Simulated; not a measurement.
# Simulated STM of Ni(110)-(2x1)-O, longbridge site, part 2 of 3

Wanted: filled- and empty-state images of Ni(110)-(2x1)-O, longbridge site.

Plane-wave DFT, LDA, built-in PAW (the session's first sound run).

So far, work function, upper face (eV): step 2 (relaxing the slab) 4.85.

## Step 3: Images and spectra (continued)

Band density in the cb plane at fractional x = 0.500, with atoms of Ni and O within 0.2 Å of it.

Ten steps, logarithmic in the rise over the least value, from '0' (0.0 Å⁻³) to '9' (2.0 Å⁻³), each cell a mean:
```
00000000000111000111145520000000000000000000
00000000002453101354112210000000000000000000
00000000014896202698410000000000000000000000
00000000014896202698410000000000000000000000
00000000002453101355200000000000000000000000
00000000000111001111000000000000000000000000
00000000000000000110000000000000000000000000
00000000001232001233100000000000000000000000
00000000013675202587310000000000000000000000
00000000014896202699510000000000000000000000
00000000013675201576311100000000000000000000
00000000001232000232134320000000000000000000
00000000000000000000145530000000000000000000
```
Columns run along c (16.0 Å, from fractional 0.24 to 0.94 of the cell), rows up along b (5.0 Å). Atoms in or near the plane, at fractional coordinates: Ni at (0.43, 0.25), Ni at (0.43, 0.75), Ni at (0.53, 0.25), Ni at (0.53, 0.75), O at (0.59, 0.00).

By hand: a state at energy E under a flat barrier decays with κ = 0.512 √(barrier in eV) Å⁻¹. For the window at +0.05 V the mean barrier is 4.85 − (+0.03) = 4.83 eV, so κ = 1.13 Å⁻¹ for states at the zone centre; the fit gives 1.25 Å⁻¹. It is larger, as for states with momentum along the surface, which decay faster.

Over the biases and setpoints the corrugation runs from 0.17 to 0.52 Å.

## Step 4: Another functional: hamiltonian.xc = "r2scan"

This step: plane-wave DFT, r2SCAN, built-in PAW; Tersoff-Hamann images, but for the change named below.

The geometry is kept and the functional is r2SCAN; other changes against the main runs: but for the change named below files and cutoff 420 → 500.

File input.yaml:

```yaml
crystal:
  lattice:
    - [3.52, 0.0, 0.0]
    - [0.0, 4.9780317396, 0.0]
    - [0.0, 0.0, 22.7884637231]
  atoms:
    - { symbol: Ni, position: [0.0, 0.0, 0.3729957448], spin: 0.7 }
    - { symbol: Ni, position: [0.0, 0.5, 0.3729957448], spin: 0.7 }
    - { symbol: Ni, position: [0.5, 0.25, 0.4276070583], spin: 0.7 }
    - { symbol: Ni, position: [0.5, 0.75, 0.4276070583], spin: 0.7 }
    - { symbol: Ni, position: [0.0, 0.0, 0.4758974584], spin: 0.7 }
    - { symbol: Ni, position: [0.0, 0.5, 0.4757773321], spin: 0.7 }
    - { symbol: Ni, position: [0.5, 0.2547966869, 0.5322194727], spin: 0.7 }
    - { symbol: Ni, position: [0.5, 0.7452033131, 0.5322194727], spin: 0.7 }
    - { symbol: Ni, position: [0.0, 0.0, 0.5872047387], spin: 0.7 }
    - { symbol: Ni, position: [0.0, 0.5, 0.5764839011], spin: 0.7 }
    - { symbol: O, position: [0.5, 0.0, 0.5935616675] }
magnetization:
  spin_polarized: true
kpoints:
  mp_grid: { grid: [18, 12, 1] }
hamiltonian:
  xc: r2scan
scf:
  occupations: { method: fermi_dirac, width: 0.05 }
  convergence: { dr2_threshold: 1.0e-09 }
  n_extra_bands: 23
efield:
  axis: 3
  dipole_correction: true
  ramp_position: 0.97
  ramp_width: 0.06
output:
  band_densities: [{ e_range: [-0.4, 0] }, { e_range: [0, 0.4] }]
  write_potential: true
  write_density: true
  volumetric_format: npy
```

Started as:

```sh
dft run input.yaml --threads 8 --pin off --max-ram 12288MiB --backend cpu --events-out ev --progress --plain --runs-dir out
```

It took 26 min on 8 threads of Arm Neoverse N1, shared host; peak memory 9.2 GiB.

This step gave:

* energy at zero smearing: -59015.2945 eV
* total moment: 7.309 μB
* work function, upper face: 4.394 eV
* work function, lower face: 4.231 eV
* dipole along the normal: -0.01575 e·Å
* decay constant at -0.4 V: 1.287 Å⁻¹
* decay constant at +0.4 V: 1.134 Å⁻¹
* step between the vacuum levels: 0.1627 eV

Tip height over the top atom over a1 and a2. Constant current at the density 1.344e-05 e/Å^3, sample bias -0.4 V.

Values in Å, 12 rows by 16 columns, each cell a mean:
```
3.29 3.27 3.24 3.19 3.12 3.04 2.95 2.89 2.88 2.91 2.99 3.07 3.15 3.21 3.26 3.28
3.23 3.22 3.18 3.13 3.06 2.98 2.89 2.84 2.82 2.85 2.93 3.01 3.09 3.16 3.20 3.22
3.14 3.12 3.09 3.04 2.97 2.89 2.81 2.76 2.74 2.78 2.85 2.92 3.00 3.07 3.11 3.13
3.02 3.00 2.98 2.93 2.87 2.80 2.73 2.69 2.68 2.70 2.76 2.83 2.89 2.95 2.99 3.01
2.93 2.92 2.90 2.86 2.81 2.75 2.70 2.66 2.66 2.68 2.72 2.78 2.83 2.88 2.91 2.93
2.89 2.88 2.86 2.83 2.78 2.74 2.69 2.66 2.65 2.67 2.71 2.76 2.80 2.84 2.87 2.89
2.91 2.90 2.88 2.84 2.79 2.75 2.70 2.66 2.65 2.67 2.72 2.76 2.81 2.86 2.89 2.91
2.98 2.97 2.94 2.90 2.84 2.78 2.72 2.68 2.67 2.69 2.74 2.80 2.86 2.92 2.95 2.98
3.09 3.07 3.04 2.99 2.92 2.85 2.77 2.72 2.71 2.74 2.80 2.88 2.95 3.01 3.05 3.08
3.20 3.19 3.15 3.10 3.03 2.95 2.87 2.81 2.79 2.83 2.90 2.98 3.06 3.13 3.17 3.19
3.27 3.26 3.22 3.17 3.10 3.02 2.94 2.88 2.86 2.90 2.97 3.05 3.13 3.20 3.24 3.26
3.30 3.29 3.26 3.20 3.13 3.05 2.97 2.91 2.89 2.93 3.00 3.09 3.16 3.23 3.27 3.30
```
Columns: a1 from 0 to 0.963; rows upwards: a2 from 0 to 0.95.

Tip height over the top atom over a1 and a2. Constant current at the density 1.034e-05 e/Å^3, sample bias -0.4 V, tip polarisation 0.4 along the up spin.

Ten even steps from '_' (2.68 Å) to '@' (3.29 Å):
```
@@@@@@@@%%%%####**++====--------====++**####%%%%@@@@@@
@@@@@@%%%%%%##****++==------------==++****##%%%%%%@@@@
%%%%%%%%####****++==----::::::::----==++****####%%%%%%
%%%%######****++==----::::....::::----==++****######%%
####******++++==----::....____....::----==++++******##
****++++++====----::....________....::----====++++++**
++++++======----::....____________....::----======++++
========------::::..________________..::::------======
======------::::....________________....::::------====
====--------::::....________________....::::--------==
======------::::....________________....::::------====
========------::::..________________..::::------======
++++++======----::....____________....::----======++++
****++++++====----::....________....::----====++++++**
####******++++==----::....____....::----==++++******##
%%%%######****++==----::::....::::----==++****######%%
%%%%%%%%####****++==----::::::::----==++****####%%%%%%
@@@@@@%%%%%%##****++==------------==++****##%%%%%%@@@@
@@@@@@@@%%%%####**++====--------====++**####%%%%@@@@@@
@@@@@@@@@@%%%%##**++++==--------==++++**##%%%%@@@@@@@@
```
Columns: a1 from 0 to 0.963; rows upwards: a2 from 0 to 0.95.

Tip height over the top atom over a1 and a2. Constant current at the density 2.687e-05 e/Å^3, sample bias +0.4 V.

Values in Å, 12 rows by 16 columns, each cell a mean:
```
3.07 3.06 3.04 3.00 2.95 2.91 2.86 2.83 2.83 2.84 2.88 2.92 2.97 3.02 3.05 3.07
3.07 3.06 3.04 3.00 2.96 2.91 2.87 2.84 2.83 2.85 2.89 2.93 2.97 3.02 3.05 3.06
3.07 3.06 3.04 3.01 2.97 2.93 2.89 2.87 2.86 2.87 2.91 2.95 2.99 3.02 3.05 3.07
3.08 3.08 3.06 3.03 3.00 2.97 2.94 2.92 2.91 2.92 2.95 2.98 3.01 3.05 3.07 3.08
3.10 3.09 3.08 3.06 3.03 3.00 2.97 2.96 2.95 2.96 2.98 3.01 3.04 3.07 3.09 3.10
3.11 3.10 3.09 3.07 3.04 3.02 2.99 2.98 2.98 2.98 3.00 3.03 3.05 3.08 3.10 3.11
3.11 3.10 3.08 3.06 3.04 3.01 2.99 2.97 2.97 2.97 2.99 3.02 3.05 3.07 3.09 3.10
3.09 3.08 3.07 3.04 3.01 2.98 2.95 2.93 2.93 2.94 2.96 2.99 3.02 3.05 3.07 3.09
3.08 3.07 3.05 3.02 2.98 2.95 2.91 2.89 2.88 2.89 2.92 2.96 3.00 3.03 3.06 3.07
3.07 3.06 3.04 3.00 2.96 2.92 2.87 2.85 2.84 2.86 2.89 2.93 2.98 3.02 3.05 3.06
3.07 3.06 3.04 3.00 2.95 2.91 2.86 2.83 2.83 2.84 2.88 2.93 2.97 3.02 3.05 3.07
3.07 3.06 3.04 3.00 2.95 2.91 2.86 2.83 2.83 2.84 2.88 2.92 2.97 3.02 3.05 3.07
```
Columns: a1 from 0 to 0.963; rows upwards: a2 from 0 to 0.95.

Tip height over the top atom over a1 and a2. Constant current at the density 2.730e-05 e/Å^3, sample bias +0.4 V, tip polarisation 0.4 along the up spin.

Ten even steps from '0' (2.74 Å) to '9' (3.14 Å):
```
777765543210000001234556777
777766543211000011234566777
777766543321100112334566777
887776554322111122345567778
888777655433322333455677788
888887766544444444566778888
999888776655555555667788899
999998877766666666777889999
999999887776666667778899999
999999888777666677788899999
999999887776666667778899999
999998877766666666777889999
999888776655555555667788899
888887766544444444566778888
888777655433322333455677788
887776554322111122345567778
777766543321100112334566777
777766543211000011234566777
777765543210000001234556777
777765543210000001234556777
```
Columns: a1 from 0 to 0.963; rows upwards: a2 from 0 to 0.95.

Site moment by atom:

| atom | site moment (μB) |
| --- | --- |
| Ni1 | 0.921 |
| Ni2 | 0.935 |
| Ni3 | 0.811 |
| Ni4 | 0.811 |
| Ni5 | 0.822 |
| Ni6 | 0.819 |
| Ni7 | 0.736 |
| Ni8 | 0.736 |
| Ni9 | 0.299 |
| Ni10 | 0.843 |
| O11 | 0.122 |

The work function comes to 4.39 eV, -0.46 eV from the first level.

## Step 5: Another functional: hamiltonian.xc = "rpbe"

This step: plane-wave DFT, RPBE, built-in PAW; Tersoff-Hamann images, but for the change named below.

The geometry is kept and the functional is RPBE; other changes against the main runs: but for the change named below files.

input.yaml: that of step 4 with these lines changed.

```diff
@@ -22,3 +22,3 @@
 hamiltonian:
-  xc: r2scan
+  xc: rpbe
 scf:
```

Wall time 7.2 min (8 threads); peak memory 6.7 GiB; 57 min of CPU time.

This step gave:

* energy at zero smearing: -59010.8947 eV
* total moment: 6.455 μB
* work function, upper face: 4.242 eV
* work function, lower face: 4.203 eV
* dipole along the normal: -0.003757 e·Å
* decay constant at -0.4 V: 1.223 Å⁻¹
* decay constant at +0.4 V: 1.077 Å⁻¹
* step between the vacuum levels: 0.03880 eV

Tip height over the top atom over a1 and a2. Constant current at the density 2.579e-05 e/Å^3, sample bias -0.4 V.

Ten even steps from '_' (2.81 Å) to '@' (3.21 Å):
```
@@@@@@%%%%##**++==--::......::--==++**##%%%%@@@@
@@@@%%%%##**++==--::..........::--==++**##%%%%@@
%%%%%%##****++==--::..______..::--==++****##%%%%
######**++++==--::..__________..::--==++++**####
******++++==--::::..__________..::::--==++++****
++++++++====--::::..__________..::::--====++++++
++++++++====--::::....______....::::--====++++++
++++++======----::::..........::::----======++++
++++++======----::::..........::::----======++++
++++++======----::::..........::::----======++++
++++++++====--::::....______....::::--====++++++
++++++++====--::::..__________..::::--====++++++
******++++==--::::..__________..::::--==++++****
######**++++==--::..__________..::--==++++**####
%%%%%%##****++==--::..______..::--==++****##%%%%
@@@@%%%%##**++==--::..........::--==++**##%%%%@@
@@@@@@%%%%##**++==--::......::--==++**##%%%%@@@@
@@@@@@@@%%##**++==--::......::--==++**##%%@@@@@@
```
Columns: a1 from 0 to 0.958; rows upwards: a2 from 0 to 0.944.

Tip height over the top atom over a1 and a2. Constant current at the density 2.287e-05 e/Å^3, sample bias -0.4 V, tip polarisation 0.4 along the up spin.

Ten even steps from '_' (2.81 Å) to '@' (3.20 Å):
```
@@@@@@%%%%##**++==--::......::--==++**##%%%%@@@@
@@@@%%%%##**++==--::::......::::--==++**##%%%%@@
%%%%%%##****++==--::..______..::--==++****##%%%%
######****++==--::..__________..::--==++****####
********++==--::::..__________..::::--==++******
****++++++==--::::..__________..::::--==++++++**
**++++++====--::::....______....::::--====++++++
++++++++====----::......__......::----====++++++
++++++++====----::..............::----====++++++
++++++++====----::......__......::----====++++++
**++++++====--::::....______....::::--====++++++
****++++++==--::::..__________..::::--==++++++**
********++==--::::..__________..::::--==++******
######****++==--::..__________..::--==++****####
%%%%%%##****++==--::..______..::--==++****##%%%%
@@@@%%%%##**++==--::::......::::--==++**##%%%%@@
@@@@@@%%%%##**++==--::......::--==++**##%%%%@@@@
@@@@@@@@%%##**++==--::::..::::--==++**##%%@@@@@@
```
Columns: a1 from 0 to 0.958; rows upwards: a2 from 0 to 0.944.

Tip height over the top atom over a1 and a2. Constant current at the density 4.500e-05 e/Å^3, sample bias +0.4 V.

Values in Å, 12 rows by 16 columns, each cell a mean:
```
3.11 3.10 3.07 3.03 2.96 2.90 2.84 2.80 2.78 2.81 2.86 2.92 2.99 3.04 3.08 3.10
3.10 3.09 3.06 3.02 2.96 2.90 2.84 2.80 2.79 2.81 2.86 2.92 2.98 3.03 3.07 3.09
3.09 3.09 3.06 3.02 2.97 2.92 2.86 2.83 2.82 2.84 2.88 2.93 2.99 3.03 3.07 3.09
3.10 3.09 3.07 3.04 2.99 2.95 2.89 2.87 2.86 2.87 2.91 2.96 3.01 3.05 3.08 3.10
3.12 3.11 3.09 3.06 3.02 2.98 2.94 2.91 2.90 2.92 2.95 2.99 3.04 3.07 3.10 3.12
3.13 3.12 3.10 3.07 3.03 3.00 2.95 2.93 2.92 2.93 2.97 3.00 3.05 3.08 3.11 3.12
3.12 3.12 3.09 3.07 3.02 2.99 2.94 2.92 2.91 2.92 2.96 3.00 3.04 3.07 3.10 3.12
3.11 3.10 3.08 3.05 3.00 2.96 2.91 2.89 2.88 2.89 2.93 2.97 3.02 3.06 3.09 3.10
3.10 3.09 3.06 3.03 2.97 2.92 2.87 2.84 2.83 2.84 2.89 2.94 2.99 3.04 3.07 3.09
3.10 3.09 3.06 3.02 2.96 2.91 2.85 2.81 2.80 2.82 2.87 2.92 2.99 3.03 3.07 3.09
3.11 3.10 3.06 3.02 2.96 2.90 2.84 2.80 2.79 2.81 2.86 2.92 2.99 3.04 3.08 3.10
3.11 3.10 3.07 3.03 2.96 2.90 2.84 2.80 2.78 2.80 2.86 2.92 2.99 3.04 3.08 3.10
```
Columns: a1 from 0 to 0.958; rows upwards: a2 from 0 to 0.944.

Tip height over the top atom over a1 and a2. Constant current at the density 4.362e-05 e/Å^3, sample bias +0.4 V, tip polarisation 0.4 along the up spin.

Ten even steps from '_' (2.76 Å) to '@' (3.14 Å):
```
%%%%%%####**++==::..__________..::==++**####%%%%
%%%%%%####**++==::....______....::==++**####%%%%
%%%%%%####**++==--::..______..::--==++**####%%%%
%%%%%%####**++==--::..........::--==++**####%%%%
%%%%%%%%##****++==--::::::::::--==++****##%%%%%%
@@@@@@%%%%##**++++==----------==++++**##%%%%@@@@
@@@@@@@@%%%%##**++++==========++++**##%%%%@@@@@@
@@@@@@@@%%%%####**++++======++++**####%%%%@@@@@@
@@@@@@@@@@%%####**++++++++++++++**####%%@@@@@@@@
@@@@@@@@%%%%####**++++======++++**####%%%%@@@@@@
@@@@@@@@%%%%##**++++==========++++**##%%%%@@@@@@
@@@@@@%%%%##**++++==----------==++++**##%%%%@@@@
%%%%%%%%##****++==--::::::::::--==++****##%%%%%%
%%%%%%####**++==--::..........::--==++**####%%%%
%%%%%%####**++==--::..______..::--==++**####%%%%
%%%%%%####**++==::....______....::==++**####%%%%
%%%%%%####**++==::..__________..::==++**####%%%%
%%%%%%####**++==::..__________..::==++**####%%%%
```
Columns: a1 from 0 to 0.958; rows upwards: a2 from 0 to 0.944.

Site moment by atom:

| atom | site moment (μB) |
| --- | --- |
| Ni1 | 0.780 |
| Ni2 | 0.802 |
| Ni3 | 0.699 |
| Ni4 | 0.699 |
| Ni5 | 0.748 |
| Ni6 | 0.730 |
| Ni7 | 0.569 |
| Ni8 | 0.569 |
| Ni9 | 0.300 |
| Ni10 | 0.730 |
| O11 | 0.104 |

The work function comes to 4.24 eV, -0.61 eV from the first level.

## Step 6: A changed input

This step: plane-wave DFT, LDA, built-in PAW; Tersoff-Hamann images.

A run with a changed input: it repeats the earlier run that gave the images with kpoints.mp_grid.grid from [18, 12, 1] to [4, 3, 1]; its output block differs too.

input.yaml: that of step 5 with these lines changed.

```diff
@@ -20,5 +20,5 @@
 kpoints:
-  mp_grid: { grid: [18, 12, 1] }
+  mp_grid: { grid: [4, 3, 1] }
 hamiltonian:
-  xc: rpbe
+  xc: lda
 scf:
```

Elapsed: 35 s, on 8 threads; peak memory 2 GiB; 4.5 min of CPU time.

| quantity | this run | earlier run | difference |
| --- | --- | --- | --- |
| work function, upper face (eV) | 4.817 | 4.850 | -0.033 |
| work function, lower face (eV) | 4.766 | 4.781 | -0.015 |
| dipole along the normal (e·Å) | -0.004906 | -0.006694 | 0.0018 |
| total moment (μB) | 6.186 | 6.253 | -0.067 |
| decay constant at -0.4 V (Å⁻¹) | 1.312 | 1.304 | 0.0077 |
| corrugation at -0.4 V, setpoint from 3 Å (Å) | 0.2960 | 0.3525 | -0.056 |
| corrugation at -0.4 V, setpoint from 3 Å, polarised tip (Å) | 0.2537 | 0.3218 | -0.068 |
| decay constant at +0.4 V (Å⁻¹) | 1.140 | 1.166 | -0.026 |
| corrugation at +0.4 V, setpoint from 3 Å (Å) | 0.5529 | 0.4311 | 0.12 |

What moves beyond 0.01 in its unit (for the dipole 0.5 % and 5e-5 e·Å, for corrugations under 0.1 Å a tenth of their size): dipole along the normal (+0.00179 e·Å), corrugation at +0.4 V, setpoint from 3 Å (+0.122 Å), corrugation at -0.4 V, setpoint from 3 Å, polarised tip (-0.0681 Å), corrugation at -0.4 V, setpoint from 3 Å (-0.0564 Å) and total moment (-0.0669 μB), among others.

The change shows in the results, which are not taken further.

[end of part 2 of 3]

[Logs are printed without paths, hosts, clocks, repeated set-up lines and the standing remarks that a program may print on its own settings, such as how far it seeks lower states.]

[Hosts, paths, dates, database ids (printed as entryN), source tags and the programs' standing remarks are cut or masked in the printed files.]
